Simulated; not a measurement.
# What GeCl2 (built on the sites of a database entry of GeI2) distorts into

Which phase does GeCl2 (built on the sites of a database entry of GeI2) fall into along its unstable mode, and how much energy does it gain?

Calculated with an electronic-structure code; DFT PBEsol, scalar-relativistic, plane waves, PAW.

The structure was built from a prototype and need not be the compound's stable phase.

## Step 1: The starting structure

It takes space group P-6m2 (No. 187, hexagonal). Conventional cell: a = 3.702 Å, b = 3.702 Å, c = 7.364 Å, α = 90.00°, β = 90.00°, γ = 120.00°. Nearest to Ge lie 6 Cl at 2.69 Å. Nearest to Cl lie 3 Ge at 2.69 Å. Farther neighbours and most contacts between anions are not listed.

As a file:

```cif
data_structure
_symmetry_space_group_name_H-M 'P-6m2'
_symmetry_Int_Tables_number 187
_cell_length_a 3.7024
_cell_length_b 3.7024
_cell_length_c 7.3641
_cell_angle_alpha 90.000
_cell_angle_beta 90.000
_cell_angle_gamma 120.000
_cell_volume 87.42
loop_
_atom_site_label
_atom_site_type_symbol
_atom_site_symmetry_multiplicity
_atom_site_Wyckoff_symbol
_atom_site_fract_x
_atom_site_fract_y
_atom_site_fract_z
_atom_site_occupancy
Ge1 Ge 1 a 0.00000 0.00000 0.00000 1
Cl1 Cl 2 h 0.33333 0.66667 0.22155 1
```

## Step 2: The dispersion

The cell comes from relaxations at this level that are not shown. The mesh has a single point along some directions, so zone-edge points there are not solved. Linear response on a 3×3×1 q mesh gives force constants as far as a supercell of that size would, and the tensors from the zone-centre run are typed in so that the long-range dipole term is interpolated apart.

The input, input.yaml:

```yaml
crystal:
  lattice:
    - [3.7024191924, 3.0466e-06, 0.0]
    - [-1.8512122346, 3.2063875528, 0.0]
    - [0.0, 0.0, 7.3641441205]
  atoms:
    - { symbol: Ge, position: [0.0, 0.0, 0.0] }
    - { symbol: Cl, position: [0.3333333333, 0.6666666667, 0.2215511857] }
    - { symbol: Cl, position: [0.3333333333, 0.6666666667, 0.7784488143] }
kpoints:
  mp_grid: { grid: [6, 6, 4] }
hamiltonian:
  xc: pbesol
scf:
  occupations: { method: fixed }
output:
  eigenvalues: true
phonons:
  method: dfpt
  qmesh: [3, 3, 1]
  temperatures: { t_max: 1000, t_step: 50 }
  qpath:
    path:
      - [[0.0, 0.0, 0.0], [0.5, 0.0, 0.0], [0.33333333, 0.33333333, 0.0], [0.0, 0.0, 0.0], [0.0, 0.0, 0.5], [0.5, 0.0, 0.5], [0.33333333, 0.33333333, 0.5], [0.0, 0.0, 0.5]]
      - [[0.5, 0.0, 0.5], [0.5, 0.0, 0.0]]
      - [[0.33333333, 0.33333333, 0.5], [0.33333333, 0.33333333, 0.0]]
    npoints: 10
  non_analytic_term:
    high_frequency_dielectric_tensor: [[4.6112, 0.0, 0.0], [0.0, 4.6112, 0.0], [0.0, 0.0, 2.7411]]
    born_effective_charges:
      - { species: Ge, tensor: [[3.5502, 0.0, 0.0], [0.0, 3.5502, 0.0], [0.0, 0.0, 1.334]] }
      - { species: Cl, tensor: [[-1.7751, 0.0, 0.0], [0.0, -1.7751, 0.0], [0.0, 0.0, -0.667]] }
      - { species: Cl, tensor: [[-1.7751, 0.0, 0.0], [0.0, -1.7751, 0.0], [0.0, 0.0, -0.667]] }
    source: "zone-centre run at this cell"
```

The run is started by

```sh
$ dft run input.yaml --threads 4 --pin off --max-ram 7168MiB --backend cpu --events-out ev --progress --plain --runs-dir out
```

Numbers of over 12 decimals in the logs are rounded to 6 here.

Log:

```text
Warning: phonons: the dynamical matrix that this run interpolates holds no multipole term above the dipole-dipole one, and a site of this crystal is no centre of inversion, so its interpolated transverse optical and acoustic branches and sound speeds can stay off near Gamma, and the density of states and the thermodynamics with them. What a run solves at a wave vector of phonons.qpoints, Gamma apart, where the deck admits one, is free of this, and under fd what a larger phonons.supercell samples
Engine: dft, aarch64-unknown-linux-gnu
Pseudopotentials: kind: paw
Pseudopotential: Ge, paw, valence charge 14, recommended cutoff 420 eV (normal), Ge.paw
Pseudopotential: Cl, paw, valence charge 7, recommended cutoff 420 eV (normal), Cl.paw
Functional definition: PBEsol
  exchange = pbesol_x
  correlation = pbesol_c
Crystal: 3 atoms, lattice volume = 87.423 Å³
Basis set: ecut = 420 eV, 1741 PW (Γ), exchange–correlation on 50×50×100 points (8 copies of the dense FFT grid, shifted against one another)
Bands: 18, of which v1, the nominal top of the filled ones, is band 14 counted from 1 (13 counted from 0)
Symmetry: 12 space group operations
k-points: 21 of 144 (time reversal used)
Non-local potential: Ge, projectors of the file, l = 0: 2, l = 1: 2, l = 2: 3, l = 3: 1
Non-local potential: Cl, projectors of the file, l = 0: 2, l = 1: 2, l = 2: 2
PAW form: soft (Blöchl's): semilocal exchange-correlation on the pseudo side does not see the compensation charge
PAW frozen core: Ge, regenerated for the run's functional, and the local potential with it (the file was generated under x = pbe(κ = 0.804, μ = 0.219515), c = pbe(β = 0.066725))
PAW frozen core: Cl, regenerated for the run's functional, and the local potential with it (the file was generated under x = pbe(κ = 0.804, μ = 0.219515), c = pbe(β = 0.066725))
PAW one-centre angular grid: Ge, 590 points (default); XC on 64 Gauss nodes
PAW one-centre angular grid: Cl, 110 points (default); XC on 64 Gauss nodes
Initial density: superposition of atomic densities (neutral atoms: chi_scale 0, normalization atom), corrected by the library's trained network
Initial wavefunctions: pseudopotential atomic-orbital guess
Functional: x = pbesol(κ = 0.804, μ = 0.123457), c = pbesol(β = 0.046)
SCF iter   1: F=—  HF=-6377.035844 eV  |F-HF|=—  |Δ(HF+E_count)|=         —  Δρ=4.29e-3  dr2=2.35e-2  ethr=1.77e-3  ⟨swp⟩=4.4  Hψ=1597  notcnv=0  defer=26
preconditioner: auto → Resta (q_TF=auto, 2.257 Å⁻¹)  ε∞=3.7  [insulator: Δε(μ)=2.575 eV  Ē_g=10.345 eV  n_scr=22 (ndim 8)  ℏωp=16.8 eV  f_vac=0.219  ε∞_Penn≈3.7]
SCF iter   2: F=—  HF=-6377.028813 eV  |F-HF|=—  |Δ(HF+E_count)|=   7.03e-3  Δρ=1.57e-3  dr2=2.68e-3  ethr=8.39e-5  ⟨swp⟩=2.7  Hψ=734  notcnv=0  defer=38
SCF iter   3: F=—  HF=-6377.028208 eV  |F-HF|=—  |Δ(HF+E_count)|=   6.05e-4  Δρ=5.71e-4  dr2=4.66e-4  ethr=9.58e-6  ⟨swp⟩=2.9  Hψ=701  notcnv=0  defer=39
SCF iter   4: F=—  HF=-6377.028246 eV  |F-HF|=—  |Δ(HF+E_count)|=   3.81e-5  Δρ=2.20e-4  dr2=6.98e-5  ethr=1.66e-6  ⟨swp⟩=2.0  Hψ=708  notcnv=0  defer=38
SCF iter   5: F=—  HF=-6377.028247 eV  |F-HF|=—  |Δ(HF+E_count)|=   1.13e-6  Δρ=8.62e-5  dr2=1.09e-5  ethr=2.49e-7  ⟨swp⟩=2.0  Hψ=675  notcnv=0  defer=21
SCF iter   6: F=—  HF=-6377.028267 eV  |F-HF|=—  |Δ(HF+E_count)|=   2.01e-5  Δρ=1.95e-5  dr2=4.42e-7  ethr=3.89e-8  ⟨swp⟩=2.0  Hψ=514  notcnv=0  defer=21
SCF iter   7: F=—  HF=-6377.028267 eV  |F-HF|=—  |Δ(HF+E_count)|=   1.08e-7  Δρ=4.07e-6  dr2=1.88e-8  ethr=1.58e-9  ⟨swp⟩=2.0  Hψ=516  notcnv=0  defer=7
SCF iter   8: F=—  HF=-6377.028267 eV  |F-HF|=—  |Δ(HF+E_count)|=   9.25e-8  Δρ=7.21e-7  dr2=4.43e-10  ethr=6.72e-11  ⟨swp⟩=2.4  Hψ=620  notcnv=0  defer=13
SCF iter   9: F=—  HF=-6377.028267 eV  |F-HF|=—  |Δ(HF+E_count)|=   2.24e-9  Δρ=1.30e-7  dr2=1.49e-11  ethr=1.58e-12  ⟨swp⟩=2.2  Hψ=637  notcnv=0  defer=14
SCF iter  10: F=-6377.028267 eV  HF=-6377.028267 eV  |F-HF|=9.09e-13  |Δ(HF+E_count)|=  3.55e-11  Δρ=2.53e-8  dr2=8.94e-13  ethr=1.00e-12  ⟨swp⟩=8.5  Hψ=2001  notcnv=0
SCF 1 converged in 10 iterations: F = -6377.028267 eV  dr2 = 8.94e-13
  greatest PAW one-centre occupation: 0.999 electrons in one spin orbital (limit 2), on the Ge atom at site 0 (counted from 0), in its partial waves of l = 2
NSCF: frozen V_eff on 21 k-points
NSCF: frozen V_eff on 76 k-points
DFPT response loops at q = (0, 0, 0) (fractional): preconditioner auto → none (the input reference at scf.mixing.eps_inf says where Resta's filter doesn't serve); β = 0.50; Broyden in place of MSR1
NSCF: frozen V_eff on 288 k-points
DFPT response loops at q = (0, 0.333333, 0) (fractional): mixed as the last ones told, above
NSCF: frozen V_eff on 288 k-points
DFPT response loops at q = (0.333333, 0.333333, 0) (fractional): mixed as the last ones told, above
WARN: phonons: 4 modes above zero would be rigid motions if what is in doubt were free, and are counted in the zero-point energy, free energy, entropy and heat capacity. With what each adds to F at 1000 K, by the weight of its row in the mesh: 0.72 cm⁻¹ (-0.000 eV; rigid weight 1.000, of which rotation 0.000), 1.35 cm⁻¹ (-0.000 eV; rigid weight 1.000, of which rotation 0.000), 1.82 cm⁻¹ (-0.000 eV; rigid weight 1.000 [...]
SCF converged after 10 iterations
Free energy (F): -6377.028267 eV
Harris-Foulkes:  -6377.028267 eV  (|F-HF|=9.09e-13)
Internal energy: -6377.028267 eV  (E = F + TS)
E sigma→0 (E₀):  -6377.028267 eV
Fermi energy:    1.835491 eV
--- Per-component energies (eV) ---
  E_band       = -283.314696
  E_kinetic    = 428.500591
  E_local      = -4088.822639  (includes V_loc(G=0)·N_el)
  E_nonlocal   = 470.968486
  E_hartree    = 1751.709953
  E_xc         = -285.365080
  E_vxc        = -305.033092  (∫ρ·V_xc dr)
  E_paw        = -3254.182446  (= ΣΔE_a)
  E_vpaw       = -292.348427  (= ΣTr[D̂ρ^β])
  E_aug_tail   = 0.000505  (compensation charges beyond the density's cutoff)
  E_ewald      = -1400.912437
  E_core_change = 1.074800  (= ΣΔE_core)
  E_smearing   = -0.000000  (= −TS)
  E_closure    = 0.000000  (closes the sum)
  Σ components = -6377.028267   (vs F -6377.028267, Δ=0.00e0)
--- Band table (eV; the first three rows and the last of 21) ---
  k-point 0: bands = [... 10 lower, 0.1356, 0.6820, 0.6820, 1.0346, 5.3262, 6.1293, 6.1293, 9.1670]
  k-point 1: bands = [... 10 lower, 0.1426, 0.6729, 0.6729, 1.2173, 5.2140, 6.1340, 6.1340, 9.5165]
  k-point 2: bands = [... 10 lower, 0.1498, 0.6636, 0.6636, 1.3605, 5.1091, 6.1387, 6.1387, 9.9383]
  k-point 20: bands = [... 10 lower, -1.5765, -0.7207, 0.4727, 1.6502, 4.6091, 6.9811, 6.9964, 11.2987]
--- Phonons (Γ-DFPT): 4 representative perturbations + reference (Σ response iterations 14) ---
  ASR residual: 2.062e-4 → 0.000e0 eV/Å²; symmetrization residual: 3.394e-6 eV/Å²
  ASR residual per site (eV/Å²): 4.39e-5 2.06e-4 2.06e-4
  Γ frequencies (cm⁻¹): 0.00 0.00 0.00 82.32 82.32 103.29 103.29 231.67 266.12
--- Phonons (arbitrary-q DFPT): 3 irreducible q on the 3×3×1 mesh ---
  q = [0.0000, 0.0000, 0.0000] (star 1, of the zone-centre solve; hermiticity 6.31e-7, symmetrization 1.82e-7): -0.00 -0.00 -0.00 82.32 82.32 103.29 103.29 231.67 266.12
  q = [0.0000, 0.3333, 0.0000] (star 6, 6 solved perturbations in 651 linear systems a pass and spin channel, the states on 144 of 144 k-point pairs; hermiticity 7.57e-7, symmetrization 7.74e-7): -43.62 12.61 65.70 77.10 109.61 119.27 196.94 198.54 230.77
  q = [0.3333, 0.3333, 0.0000] (star 2, 4 solved perturbations in 316 linear systems a pass and spin channel, the states on 144 of 144 k-point pairs; hermiticity 1.88e-6, symmetrization 1.41e-6): -116.64 -40.35 58.62 114.79 127.31 150.67 172.72 179.64 220.91
  sum rule: each row above includes the acoustic sum rule's correction from the zone centre's row sums; it moved no ω² by more than (1.26 cm⁻¹)²
  mesh force constants: q→R imaginary residual 0.00e0; ASR residual 2.062e-4 → 0.000e0 eV/Å²; symmetrization residual 1.554e-15 eV/Å²
  interpolated dispersion: 94 rows × 9 modes
  density of states and harmonic sums: on the 21×21×9 q-mesh, interpolated from the force constants of a 3×3×1 supercell (with the dipole–dipole term of supplied tensors)
  largest difference from the sums on the solved wave vectors: F 1.08e-1 eV, S 1.23e-4 and C_V 2.37e-5 eV/K
  zero-point energy: 0.063181 eV/cell   skipped modes (ω ≤ 0): 386, of them read as no rigid motion or as one in doubt: 383 (1.619e0 modes/cell left out, lowest -116.64 cm⁻¹)   rigid motions above zero, counted: 4   left out of the sums: 1.80e-1 of the cell's modes: C_V's classical limit lies that fraction below 3 k_B per atom; for a crystal, a wire or a layer, F and S can be off by more, and a phonons.interpolated_qmesh denser along its periods is the remedy for the sampling
```

Run time: 53 s. Hardware: 4 threads of Arm Neoverse V1, shared host; peak memory 0.82 GiB; 3.4 min of CPU time.

Reading the cycles: dr2 is the Hartree energy of the density residual (eV), the measure of convergence; HF is the Harris–Foulkes estimate of the energy, which meets the free energy F at convergence.

Numbers from this step:

* gap on the k-mesh: 2.638 eV
* volume per atom: 29.14 Å³
* sum-rule residual before enforcement: 2.06e-4 eV/Å²
* point group: -6m2
* highest optical mode at the zone centre (no LO-TO term): 266.1 cm⁻¹
* lowest optical zone-centre mode: 82.32 cm⁻¹
* lowest mode on the q mesh (acoustic modes at Γ apart): -116.6 cm⁻¹
* highest frequency at a solved wavevector (no LO-TO term at Γ): 266.1 cm⁻¹

Frequencies (cm⁻¹) solved at each irreducible wavevector; negative means imaginary. Frequencies by wavevector, by row:

| q in reciprocal lattice units | star | mode 1 | mode 2 | mode 3 | mode 4 | mode 5 | mode 6 | mode 7 | mode 8 | mode 9 |
| --- | --- | --- | --- | --- | --- | --- | --- | --- | --- | --- |
| 0 0 0 | 1 | 0 | 0 | 0 | 82.3 | 82.3 | 103.3 | 103.3 | 231.7 | 266.1 |
| 0 0.3333 0 | 6 | -43.6 | 12.6 | 65.7 | 77.1 | 109.6 | 119.3 | 196.9 | 198.5 | 230.8 |
| 0.3333 0.3333 0 | 2 | -116.6 | -40.4 | 58.6 | 114.8 | 127.3 | 150.7 | 172.7 | 179.6 | 220.9 |

Symmetry leaves 3 wavevectors to solve. The lowest mode among them, the acoustic zeros apart, lies at q = (0.333, 0.333, 0) and is imaginary, 116.6i cm⁻¹, so the energy falls along it.

## Step 3: The mode frozen in, largest atomic shift 0 Å

The mode followed lies at q = (0.333, 0.333, 0) with frequency 116.6i cm⁻¹, the softest among the wavevectors solved. At small amplitude the distorted cell has space group no. 150 by a symmetry search on the positions. The undistorted cell that holds it gives the zero of energy on the same k mesh.

System of this step: GeCl2 (built on the sites of a database entry of GeI2). It takes space group P-6m2 (No. 187, hexagonal). Conventional cell: a = 3.702 Å, b = 3.702 Å, c = 7.364 Å, α = 90.00°, β = 90.00°, γ = 120.00°. Ge has 6 Cl at 2.69 Å nearest. Nearest to Cl lie 3 Ge at 2.69 Å. Farther neighbours and most contacts between anions are not listed.

The input, input.yaml:

```yaml
crystal:
  lattice:
    - [5.2768e-06, -6.4127781522, 0.0]
    - [-5.5536261502, -3.2063936459, 0.0]
    - [0.0, 0.0, -7.3641441205]
  atoms:
    - { symbol: Ge, position: [0.0, 0.0, 0.0] }
    - { symbol: Ge, position: [0.6666666667, 0.6666666667, 0.0] }
    - { symbol: Ge, position: [0.3333333333, 0.3333333333, 0.0] }
    - { symbol: Cl, position: [0.3333333333, 0.6666666667, 0.7784488143] }
    - { symbol: Cl, position: [1.0, 0.3333333333, 0.7784488143] }
    - { symbol: Cl, position: [0.6666666667, 0.0, 0.7784488143] }
    - { symbol: Cl, position: [0.3333333333, 0.6666666667, 0.2215511857] }
    - { symbol: Cl, position: [1.0, 0.3333333333, 0.2215511857] }
    - { symbol: Cl, position: [0.6666666667, 0.0, 0.2215511857] }
kpoints:
  mp_grid: { grid: [6, 6, 4] }
hamiltonian:
  xc: pbesol
scf:
  occupations: { method: gaussian, width: 0.02 }
output:
  forces: true
  stress: true
  eigenvalues: true
```

Log:

```text
[...]
Crystal: 9 atoms, lattice volume = 262.268 Å³
Basis set: ecut = 420 eV, 5173 PW (Γ), exchange–correlation on 90×90×100 points (8 copies of the dense FFT grid, shifted against one another)
Bands: 51, of which v1, the nominal top of the filled ones, is band 42 counted from 1 (41 counted from 0)
Symmetry: 36 space group operations
[...]
k-point 0: bands = [... 38 lower, 0.7575, 1.0345, 1.5811, 1.5811, 4.5148, 4.5148, 5.3262, 6.1293, ... 4 higher]
  k-point 1: bands = [... 38 lower, 0.6729, 1.2172, 1.6156, 1.6156, 4.5616, 4.5616, 5.2140, 6.1340, ... 4 higher]
  k-point 2: bands = [... 38 lower, 0.6636, 1.3604, 1.6501, 1.6501, 4.6091, 4.6091, 5.1091, 6.1386, ... 4 higher]
  k-point 20: bands = [... 38 lower, 0.3251, 1.5029, 1.5029, 1.5029, 4.8742, 4.8742, 4.8742, 6.3092, ... 4 higher]
[key lines of the parts left out:]
SCF converged after 8 iterations
Free energy (F): -19131.085039 eV
Fermi energy:    3.165591 eV
P = ⅓ Tr σ = 0.0002 GPa (0.002 kbar)
```

The job ended after 5.6 s (4 threads; peak memory 0.68 GiB; 21 s of CPU time).

This step gave:

```
pressure                         : 1.81e-4 GPa
gap on the k-mesh                : 2.617 eV
energy from the undistorted cell : 0 meV/atom
```

At this level the gap is 2.62 eV on the k-mesh of the self-consistent run, which can miss the band edges.

## Step 4: The mode frozen in, largest atomic shift 0.22 Å

The atoms are moved along the unstable eigenvector, the largest shift by 0.22 Å, with the cell fixed.

The input, input.yaml:

```yaml
crystal:
  lattice:
    - [5.2768e-06, -6.4127781522, 0.0]
    - [-5.5536261502, -3.2063936459, 0.0]
    - [0.0, 0.0, -7.3641441205]
  atoms:
    - { symbol: Ge, position: [0.0, 0.0, 0.0298739889] }
    - { symbol: Ge, position: [0.6666666667, 0.6666666667, -0.0298744832] }
    - { symbol: Ge, position: [0.3333333333, 0.3333333333, 4.943e-07] }
    - { symbol: Cl, position: [0.3669943922, 0.6498360901, 0.7784488679] }
    - { symbol: Cl, position: [0.9831704197, 0.3669943922, 0.7784487608] }
    - { symbol: Cl, position: [0.6498364092, -0.0168310928, 0.7784488143] }
    - { symbol: Cl, position: [0.2996722745, 0.6834972432, 0.2215512392] }
    - { symbol: Cl, position: [1.0168295803, 0.2996722745, 0.2215511321] }
    - { symbol: Cl, position: [0.6834969241, 0.0168310928, 0.2215511857] }
kpoints:
  mp_grid: { grid: [6, 6, 4] }
hamiltonian:
  xc: pbesol
scf:
  occupations: { method: gaussian, width: 0.02 }
output:
  forces: true
  stress: true
  eigenvalues: true
```

Log:

```text
[...]
k-point 0: bands = [... 38 lower, 0.7204, 1.1456, 1.5706, 1.6404, 4.7317, 4.7317, 5.4432, 6.3955, ... 3 higher]
  k-point 1: bands = [... 38 lower, 0.6414, 1.3022, 1.6160, 1.6652, 4.7576, 4.7720, 5.3419, 6.3788, ... 3 higher]
  k-point 2: bands = [... 38 lower, 0.5777, 1.4226, 1.6735, 1.6844, 4.8003, 4.8003, 5.2461, 6.3917, ... 3 higher]
  k-point 23: bands = [... 38 lower, 0.3233, 1.4655, 1.6581, 1.6581, 4.9747, 4.9747, 5.2441, 6.1550, ... 3 higher]
[key lines of the parts left out:]
SCF converged after 8 iterations
Free energy (F): -19131.300918 eV
Fermi energy:    3.325411 eV
P = ⅓ Tr σ = 1.4098 GPa (14.098 kbar)
```

Run time: 6.5 s. Hardware: 4 threads; peak memory 0.66 GiB; 25 s of CPU time.

Numbers from this step:

| Property | Result |
| --- | --- |
| pressure | 1.410 GPa |
| gap on the k-mesh | 2.731 eV |
| energy from the undistorted cell | -23.99 meV/atom |

The energy, extrapolated to zero smearing, is -23.99 meV/atom against the undistorted cell.

The run ends at a pressure of 1.41 GPa, with forces up to 0.34 eV/Å.

## Step 5: Energy along the mode, all amplitudes (two of the runs are shown above)

An imaginary frequency means negative curvature, so the energy should fall and then rise again as anharmonic terms take over.

This step gave:

- depth at the lowest point sampled: 23.99 meV/atom
- largest atomic shift at that point: 0.22 Å

Energy from the parent against largest atomic shift:

| largest atomic shift (Å) | energy from the parent (meV/atom) |
| --- | --- |
| 0.000 | 0 |
| 0.040 | -1.31 |
| 0.080 | -5.02 |
| 0.140 | -13.6 |
| 0.220 | -24.0 |
| 0.320 | -14.9 |
| 0.450 | 93.0 |

Displacement at unit largest shift by atom:

| atom | x (Å) | y (Å) | z (Å) | size |
| --- | --- | --- | --- | --- |
| Ge1 | 0.00 | 0.00 | -1.00 | 1.00 |
| Ge2 | 0.00 | 0.00 | 1.00 | 1.00 |
| Ge3 | 0.00 | 0.00 | 0.00 | 0.00 |
| Cl4 | 0.42 | -0.74 | 0.00 | 0.85 |
| Cl5 | -0.85 | 0.00 | 0.00 | 0.85 |
| Cl6 | 0.42 | 0.74 | 0.00 | 0.85 |
| Cl7 | -0.42 | 0.74 | 0.00 | 0.85 |
| Cl8 | 0.85 | 0.00 | 0.00 | 0.85 |
| Cl9 | -0.42 | -0.74 | 0.00 | 0.85 |

The lowest of the steps tried is at 0.22 Å, 24.0 meV/atom below the parent; the bottom of the well need not coincide with a step.

(Continued in part 2 of 2.)

[Logs are printed without paths, hosts, clocks, repeated set-up lines and the standing remarks that a program may print on its own settings, such as how far it seeks lower states.]

[Hosts, paths, dates, database ids (printed as entryN), source tags and the programs' standing remarks are cut or masked in the printed files.]
